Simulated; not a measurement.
# 1T-TiSSe monolayer in a perpendicular field, part 2 of 2

Wanted: the out-of-plane response of the 1T-TiSSe monolayer. A positive field points along +c.

Plane-wave DFT, PBE-D3(BJ), built-in PAW (set soft_1); PAW set soft_1.

So far. Step 2 (Relaxing the slab): The lattice constant a goes from 3.475 to 3.428 Å.

## 3. Atoms held, field 0

A sawtooth potential applies the field, turning back in the middle of the vacuum. With the dipole correction the typed value is the field outside the slab. The induced dipole is small, so the SCF threshold is tight.

The cell differs from the one that the last finished run ended in (c 37.555 → 20.988 Å).

Contents of input.yaml:

```yaml
crystal:
  lattice:
    - [3.4283575516, 0.0, 0.0]
    - [-1.7141787758, 2.9690447329, 0.0]
    - [0.0, 0.0, 20.9878198796]
  atoms:
    - { symbol: Se, position: [0.6666666667, 0.3333333333, 0.4288201467] }
    - { symbol: Ti, position: [0.0, 0.0, 0.5067092861] }
    - { symbol: S, position: [0.3333333333, 0.6666666667, 0.5711798533] }
kpoints:
  mp_grid: { grid: [18, 18, 1] }
  band_path:
    path: [[0, 0, 0], [0.5, 0, 0], [0.33333333, 0.33333333, 0], [0, 0, 0]]
    npoints: 16
hamiltonian:
  xc: pbe
  dispersion: d3bj
  pseudopotentials: { kind: paw, paw: { folder: soft_1 } }
scf:
  occupations: { method: fermi_dirac, width: 0.02585 }
  convergence: { dr2_threshold: 1.0e-10 }
efield:
  axis: 3
  dipole_correction: true
  ramp_position: 0.97
  ramp_width: 0.06
  amplitude: 0
output:
  dos: { projected: true, e_range: [-6, 5] }
  write_potential: true
  write_density: true
  volumetric_format: npy
  elf: true
```

On the command line:

```console
dft run input.yaml --threads 2 --pin off --max-ram 3072MiB --backend cpu --events-out ev --progress --plain --runs-dir out
```

Numbers of over 12 decimals in the logs are rounded to 6 here.

Output:

```text
[...]
Crystal: 3 atoms, lattice volume = 213.634 Å³
Basis set: ecut = 420 eV, 4163 PW (Γ)
Bands: 21, of which v1, the nominal top of the filled ones, is band 17 counted from 1 (16 counted from 0)
Symmetry: 6 space group operations
[...]
k-points: 37 of 324 (time reversal used)
[...]
SCF iter   1: F=—  HF=-8876.021520 eV  |F-HF|=—  |Δ(HF+E_count)|=         —  Δρ=3.18e-2  dr2=2.77e0  ethr=3.10e-3  p=0.000 e·Å  D=1.52e-7 V/Å  ΔV_dip=-0.00 eV  dr2_dipole=6.95e-3  V_vac-E_F(+/−)=6.62/6.62 eV  ⟨swp⟩=10.6  Hψ=4884  notcnv=0
efield: sawtooth ramp at fractional position 0.9700 (set: `efield.ramp_position`, or a place that a band, a saddle search or an elastic batch's reference lends), width 0.0600; the density the first Hamiltonian is built on has a dipole p = 0.000 e·Å; the dipole correction subtracts the counter field D = 1.52e-7 V/Å, which shifts the + side's vacuum level by -0.00 eV against the − side's; the planar-averaged density in the ramp window peaks in size at 6.5e-6 e/Å³
[...]
SCF iter   2: F=—  HF=-8877.502582 eV  |F-HF|=—  |Δ(HF+E_count)|=    1.48e0  Δρ=7.52e-2  dr2=1.76e1  ethr=3.10e-3  p=-0.058 e·Å  D=-4.94e-2 V/Å  ΔV_dip=1.04 eV  dr2_dipole=2.13e-1  V_vac-E_F(+/−)=5.49/4.45 eV  ⟨swp⟩=4.0  Hψ=2327  notcnv=0  recentre
[...]
SCF iter  11: F=-8875.339699 eV  HF=-8875.339699 eV  |F-HF|=7.28e-12  |Δ(HF+E_count)|=   1.06e-9  Δρ=2.20e-7  dr2=9.55e-11  ethr=1.00e-12  p=-0.005 e·Å  D=-4.37e-3 V/Å  ΔV_dip=0.09 eV  dr2_dipole=4.97e-12  V_vac-E_F(+/−)=5.44/5.35 eV  ⟨swp⟩=5.0  Hψ=2821  notcnv=0
SCF 1 converged in 11 iterations: F = -8875.339699 eV  dr2 = 9.55e-11
[...]
NSCF: frozen V_eff on 49 k-points
efield: sawtooth ramp at fractional position 0.9700 (kept from the solve that this one continues, or follows in the run), width 0.0600; the density the first Hamiltonian is built on has a dipole p = -0.005 e·Å; the dipole correction subtracts the counter field D = -4.37e-3 V/Å, which shifts the + side's vacuum level by +0.09 eV against the − side's; the planar-averaged density in the ramp window peaks in size at 6.6e-6 e/Å³
[...]
SCF converged after 11 iterations
Free energy (F): -8875.339699 eV
[...]
Internal energy: -8875.337827 eV  (E = F + TS)
E sigma→0 (E₀):  -8875.338763 eV
Entropy (-TS):   -0.001872 eV (-0.624 meV/atom)
Fermi energy:    -1.363698 eV
Dipole field:    D = -0.004363 V/Å  (p = -0.005151 e·Å, saw-weighted, corrected)
Work function:   Φ+ = 5.4382 eV   Φ− = 5.3466 eV
Levels:          The Fermi level and band energies are counted from a zero that moves with the ramp; work functions are not
[...]
--- Band table (eV; the first three rows and the last of 37) ---
  k-point 0: bands = [... 13 lower, -4.0381, -3.0448, -0.9497, -0.9497, -0.9155, -0.9155, -0.4077, 2.2238]
  k-point 1: bands = [... 13 lower, -4.0291, -2.9282, -1.4514, -1.2967, -0.7505, -0.5796, -0.2686, 2.0449]
  k-point 2: bands = [... 13 lower, -4.0058, -2.7370, -2.1554, -1.6416, -0.7695, -0.2717, -0.0624, 1.6852]
  k-point 36: bands = [... 13 lower, -5.4546, -4.2140, -3.8995, -3.7602, -0.1927, 0.0625, 0.1692, 1.5745]
```

The job ended after 15 s (2 threads of Arm Neoverse V1, shared host; peak memory 0.51 GiB).

Numbers from this step:

```
energy at zero smearing        : -8875.3388 eV
work function, upper face      : 5.438 eV
work function, lower face      : 5.347 eV
dipole along the normal        : -0.005151 e·Å
step between the vacuum levels : 0.09157 eV
```

Running mean over a fixed 2.8 Å (it still follows the layers) of the planar mean; the ramp of the sawtooth is left out. Electron's electrostatic potential energy less the Fermi level against z:

z (Å), electron's electrostatic potential energy less the Fermi level (eV) and a bar from the least value:
```
      3.0       5.35 ##############################
      3.5       5.35 ##############################
      4.0       5.35 ##############################
      4.5       5.35 ##############################
      5.0       5.34 ##############################
      5.5       5.34 ##############################
      6.0       5.30 ##############################
      6.5       5.13 #############################
      7.0       4.41 ############################
      7.5       3.06 #########################
      8.0       1.59 #####################
      8.5      -0.14 #################
      9.0      -2.32 ############
      9.5      -4.76 ######
     10.0      -6.12 ###
     10.5      -7.07 #
     11.0      -7.57 
     11.5      -6.75 ##
     12.0      -4.36 #######
     12.5      -1.70 ##############
     13.0       0.66 ###################
     13.5       2.98 ########################
     14.0       4.74 ############################
     14.5       5.30 ##############################
     15.0       5.41 ##############################
     15.5       5.43 ##############################
     16.0       5.44 ##############################
     16.5       5.44 ##############################
     17.0       5.44 ##############################
     17.5       5.44 ##############################
     18.0       5.44 ##############################
```

The density of states has structure finer than the step of the table below, so its rows give means over 0.25 eV, whole bins alone (the curve runs from -6 to 1.99 eV). Peaks (eV: height): -4.210: 13.9, -3.850: 7.72, -2.830: 12.8, -2.640: 10.9, 0.640: 7.37, 1.470: 28.9, 1.750: 16.7.

Table of density of states by energy, zero at the Fermi level; means over each step:

```
energy (eV)  density of states (states/eV a cell)
      -5.50                                     0
      -5.25                                 0.730
      -5.00                                  1.07
      -4.75                                  1.63
      -4.50                                  2.01
      -4.25                                  4.77
      -4.00                                  2.40
      -3.75                                  2.08
      -3.50                                 0.823
      -3.25                                  3.12
      -3.00                                  3.88
      -2.75                                  6.29
      -2.50                                  2.39
      -2.25                                  2.02
      -2.00                                  2.90
      -1.75                                  2.37
      -1.50                                  2.64
      -1.25                                  2.98
      -1.00                                  1.38
      -0.75                                 0.677
      -0.50                                 0.435
      -0.25                                 0.307
       0.00                                 0.798
       0.25                                  1.59
       0.50                                  2.75
       0.75                                  2.39
       1.00                                  1.32
       1.25                                  2.86
       1.50                                  7.59
       1.75                                  6.30
```

Projected DOS per atom over height of the atomic layer and energy from the Fermi level. Layers: Se Ti S from below.

Ten even steps from '0' (0.00 states/eV) to '9' (4.75 states/eV), each cell a mean:
```
060
190
020
040
030
010
000
000
201
201
201
201
123
234
112
001
212
213
001
000
000
000
```
Columns: height of the atomic layer (Å) from 9 to 12.0 (not evenly spaced); rows upwards: energy from the Fermi level (eV) from -5.96 to 1.96.

Electronic bands along the path, in eV, zero at the Fermi level:

```
  point  band 14  band 15  band 16  band 17  band 18  band 19  band 20  band 21
      Γ    -2.67    -1.68     0.41     0.41     0.45     0.45     0.96     3.59
halfway    -2.83    -2.60    -1.26    -0.90     0.30     1.49     1.56     2.80
      M    -2.95    -2.75    -2.06    -1.11    -0.04     1.46     1.84     3.49
halfway    -3.13    -2.82    -2.29    -2.12     0.67     1.52     1.69     2.92
      K    -4.09    -2.85    -2.54    -2.40     1.17     1.43     1.53     2.94
halfway    -3.18    -2.62    -1.76    -1.22     0.68     1.23     1.77     2.71
      Γ    -2.67    -1.68     0.41     0.41     0.45     0.45     0.96     3.59
```

The electronic bands as a text plot (rows in eV, shown from -5.3 to 2.6 only):

```
    2.4 |                                        **
    2.1 |
    1.8 |            ****************        ************
    1.5 |    **************************************      ****
    1.1 | ******                      *********    *************
    0.8 |***                       ***         ******************
    0.5 |***********             **                            **
    0.1 | **        ********* ***                              *
   -0.2 |  ****              *                              ***
   -0.5 |   *  **                                         **
   -0.9 |    **  ****                                  ***  *
   -1.2 |    ******* **********                     ********
   -1.5 |****  *    ****       **                ***  *     *****
   -1.9 |       *       ****     *             **  ***   *
   -2.2 |                   ***********     ***  **    **
   -2.5 |****************           *************   ***  ********
   -2.9 | **       *     *********************** ***  ***    ***
   -3.2 |   ***     ******        ***          *******    ***
   -3.5 |      **                    **     ***          *
   -3.8 |        *******               *  **     ********
   -4.2 |       *****   ****************************** ***
   -4.5 |   ****     ***               **********         ***
   -4.8 |***            *           ***                      ****
   -5.2 |                ***********
         Γ                   M           K                      Γ
```

Valence density in the ca plane at fractional y = 0.000, with atoms of Ti within 0.2 Å of it. It is the smooth field of the valence electrons, not physical close to the nuclei.

Values in units of 1e0 e/Å³, 5 rows by 16 columns, each cell a mean:
```
0.0 0.0 0.0 0.0 0.0 0.1 0.5 5.0 0.6 0.1 0.0 0.0 0.0 0.0 0.0 0.0
0.0 0.0 0.0 0.0 0.0 0.2 0.3 0.3 0.3 0.2 0.0 0.0 0.0 0.0 0.0 0.0
0.0 0.0 0.0 0.0 0.1 0.4 0.4 0.2 0.4 0.3 0.0 0.0 0.0 0.0 0.0 0.0
0.0 0.0 0.0 0.0 0.0 0.2 0.3 0.8 0.3 0.1 0.0 0.0 0.0 0.0 0.0 0.0
0.0 0.0 0.0 0.0 0.0 0.1 0.6 7.2 0.9 0.1 0.0 0.0 0.0 0.0 0.0 0.0
```
Columns run along c (16.0 Å, from fractional 0.16 to 0.92 of the cell), rows up along a (3.4 Å). Atoms in or near the plane, at fractional coordinates: Ti at (0.51, 0.00).

Electrostatic potential energy in the ca plane at fractional y = 0.000, with atoms of Ti within 0.2 Å of it. With pseudopotentials it is smooth inside the atoms' cores, unlike the true potential.

Values in eV, 5 rows by 16 columns, each cell a mean:
```
  4   4   4   4   4   2 -10 -31 -13   2   4   4   4   4   4   4
  4   4   4   4   3  -1  -3  -9  -3   1   4   4   4   4   4   4
  4   4   4   4   3  -5  -4  -1  -3  -1   4   4   4   4   4   4
  4   4   4   4   3   0  -4 -16  -5   2   4   4   4   4   4   4
  4   4   4   4   4   2 -12 -32 -15   2   4   4   4   4   4   4
```
Columns run along c (16.0 Å, from fractional 0.16 to 0.92 of the cell; values clipped at the 3rd and 97th percentile), rows up along a (3.4 Å). Atoms in or near the plane, at fractional coordinates: Ti at (0.51, 0.00).

ELF in the ca plane at fractional y = 0.000, with atoms of Ti within 0.2 Å of it. It is the smooth field of the valence electrons, not physical close to the nuclei.

Values, 5 rows by 16 columns, each cell a mean:
```
0.00 0.00 0.00 0.00 0.00 0.02 0.12 0.23 0.51 0.44 0.18 0.05 0.00 0.00 0.00 0.00
0.00 0.00 0.00 0.00 0.01 0.13 0.53 0.65 0.25 0.36 0.67 0.33 0.03 0.00 0.00 0.00
0.00 0.00 0.00 0.00 0.01 0.24 0.69 0.72 0.39 0.56 0.78 0.49 0.06 0.00 0.00 0.00
0.00 0.00 0.00 0.00 0.00 0.08 0.41 0.56 0.26 0.31 0.55 0.23 0.02 0.00 0.00 0.00
0.00 0.00 0.00 0.00 0.00 0.01 0.07 0.14 0.56 0.49 0.10 0.03 0.00 0.00 0.00 0.00
```
Columns run along c (16.0 Å, from fractional 0.09 to 0.85 of the cell), rows up along a (3.4 Å). Atoms in or near the plane, at fractional coordinates: Ti at (0.51, 0.00).

The work function of the upper face is 5.44 eV.

## 4. Single point, field 0.1 V/Å

input.yaml: that of step 3 with these lines changed.

```diff
@@ -24,7 +24,6 @@
   dipole_correction: true
-  ramp_position: 0.97
-  ramp_width: 0.06
-  amplitude: 0
+  ramp_position: 0.9285
+  ramp_width: 0.1429
+  amplitude: 0.1
 output:
-  dos: { projected: true, e_range: [-6, 5] }
   write_potential: true
@@ -32,2 +31 @@
   volumetric_format: npy
-  elf: true
```

Output:

```text
[...]
Crystal: 3 atoms, lattice volume = 213.634 Å³
Basis set: ecut = 420 eV, 4163 PW (Γ)
Bands: 21, of which v1, the nominal top of the filled ones, is band 17 counted from 1 (16 counted from 0)
Symmetry: 6 space group operations
[...]
k-points: 37 of 324 (time reversal used)
[...]
--- Band table (eV; the first three rows and the last of 37) ---
  k-point 0: bands = [... 13 lower, -4.0417, -3.0556, -0.9568, -0.9568, -0.9207, -0.9207, -0.4089, 2.2181]
  k-point 1: bands = [... 13 lower, -4.0326, -2.9386, -1.4580, -1.3031, -0.7557, -0.5857, -0.2705, 2.0390]
  k-point 2: bands = [... 13 lower, -4.0091, -2.7464, -2.1631, -1.6483, -0.7740, -0.2778, -0.0655, 1.6799]
  k-point 36: bands = [... 13 lower, -5.4642, -4.2201, -3.8959, -3.7755, -0.1980, 0.0555, 0.1627, 1.5671]
[key lines of the parts left out:]
SCF converged after 12 iterations
Free energy (F): -8875.340612 eV
Fermi energy:    -1.367553 eV
Dipole field:    D = 0.019830 V/Å  (p = 0.023412 e·Å, saw-weighted, corrected)
```

Wall time 15 s (2 threads); peak memory 0.52 GiB.

The dipole is 0.0234 e·Å, 0.0286 e·Å from its value without field.

## 5. Single point, field -0.1 V/Å

input.yaml: that of step 4 with these lines changed.

```diff
@@ -26,3 +26,3 @@
   ramp_width: 0.1429
-  amplitude: 0.1
+  amplitude: -0.1
 output:
```

Output:

```text
[...]
Crystal: 3 atoms, lattice volume = 213.634 Å³
Basis set: ecut = 420 eV, 4163 PW (Γ)
Bands: 21, of which v1, the nominal top of the filled ones, is band 17 counted from 1 (16 counted from 0)
Symmetry: 6 space group operations
[...]
k-points: 37 of 324 (time reversal used)
[...]
--- Band table (eV; the first three rows and the last of 37) ---
  k-point 0: bands = [... 13 lower, -4.0353, -3.0349, -0.9434, -0.9434, -0.9110, -0.9110, -0.4075, 2.2287]
  k-point 1: bands = [... 13 lower, -4.0263, -2.9187, -1.4456, -1.2911, -0.7461, -0.5744, -0.2675, 2.0499]
  k-point 2: bands = [... 13 lower, -4.0032, -2.7284, -2.1484, -1.6358, -0.7658, -0.2664, -0.0603, 1.6895]
  k-point 36: bands = [... 13 lower, -5.4458, -4.2086, -3.9039, -3.7457, -0.1881, 0.0688, 0.1749, 1.5812]
[key lines of the parts left out:]
SCF converged after 12 iterations
Free energy (F): -8875.341642 eV
Fermi energy:    -1.360595 eV
Dipole field:    D = -0.028551 V/Å  (p = -0.033708 e·Å, saw-weighted, corrected)
```

It took 15 s on 2 threads; peak memory 0.51 GiB.

The dipole is -0.0337 e·Å, -0.0286 e·Å from its value without field.

## 6. Response, atoms held

This step: plane-wave DFT, PBE-D3(BJ), built-in PAW (set soft_1); response to a field along the normal, atoms held; PAW set soft_1.

The dipoles give the slope, and the difference of two potentials shows where the field is screened.

Numbers from this step:

| Quantity | Value |
| --- | --- |
| equivalent conductor thickness p/(ε₀AE) | 5.077 Å |
| distance between the outer atoms | 2.988 Å |

The dipole of the cell by applied field:

```
applied field (V/Å)  dipole of the cell (e·Å)
            -0.1000                   -0.0337
             0.0000                  -0.00515
             0.1000                    0.0234
```

Local field over the applied field, running mean. From the potentials at -0.1 and 0.1 V/Å; running mean over 2.5 Å. Table of local field over applied field by z:

```
z (Å)  local field over applied field
  4.5                           0.999
  5.0                           0.996
  5.5                           0.987
  6.0                           0.964
  6.5                           0.908
  7.0                           0.795
  7.5                           0.632
  8.0                           0.454
  8.5                           0.278
  9.0                           0.137
  9.5                          0.0632
 10.0                          0.0367
 10.5                          0.0294
 11.0                          0.0450
 11.5                          0.0862
 12.0                           0.178
 12.5                           0.327
 13.0                           0.506
 13.5                           0.684
 14.0                           0.840
 14.5                           0.935
 15.0                           0.977
 15.5                           0.993
 16.0                           0.998
 16.5                           0.999
```

Electrons, planar mean, per unit field. Table of induced electron density by z:

z (Å), induced electron density (e/Å³ per V/Å) and a bar from the least value:
```
      4.5    0.00001 ###############
      5.0    0.00002 ###############
      5.5    0.00006 ###############
      6.0    0.00017 ################
      6.5    0.00046 #################
      7.0    0.00118 ####################
      7.5    0.00260 ##########################
      8.0    0.00366 ##############################
      8.5    0.00178 ######################
      9.0    0.00074 ##################
      9.5    0.00069 ##################
     10.0   -0.00081 ############
     10.5   -0.00011 ###############
     11.0    0.00047 #################
     11.5   -0.00042 ##############
     12.0   -0.00056 #############
     12.5   -0.00268 ####
     13.0   -0.00377 
     13.5   -0.00215 #######
     14.0   -0.00086 ############
     14.5   -0.00030 ##############
     15.0   -0.00010 ###############
     15.5   -0.00003 ###############
     16.0   -0.00001 ###############
     16.5    0.00000 ###############
```

By hand: between -0.1 and 0.1 V/Å the dipole changes by 0.05712 e·Å, a slope of 0.2856 e·Å²/V. A perfect conductor of thickness t has p = ε₀AEt, so t = 180.95 × 0.2856 / 10.179 = 5.08 Å (e/ε₀ = 180.95 V·Å, A in Å²).

The induced dipole is that of a conductor 5.08 Å thick.

## 7. Results

```
gap without field                          : none
work function, upper face                  : 5.44 eV
step between the vacuum levels             : 0.0916 eV
equivalent conductor thickness, atoms held : 5.08 Å
```

**Reading.** The induced dipole equals that of a perfect conductor 5.08 Å thick, while the outer atoms lie 2.99 Å apart. The two faces differ: the vacuum level above lies 0.09 eV higher than the one below. There is no gap over 0.03 eV, with or without the field. The main runs have no spin polarisation; a magnetic state could lie lower and would change these results. Spin-orbit coupling is left out.

[Logs are printed without paths, hosts, clocks, repeated set-up lines and the standing remarks that a program may print on its own settings, such as how far it seeks lower states.]

[Hosts, paths, dates, database ids (printed as entryN), source tags and the programs' standing remarks are cut or masked in the printed files.]

[Maps of the electrostatic potential energy from the program leave out the sawtooth potential of an applied field or a dipole correction, so their vacuum need not be flat; planar profiles and work functions include it.]

[The density of states shown here was stored with 400 of the rows of the run's finer table, so its peaks can read low, often by over a quarter, or be missed, and its means over a window can be off by a tenth or more.]
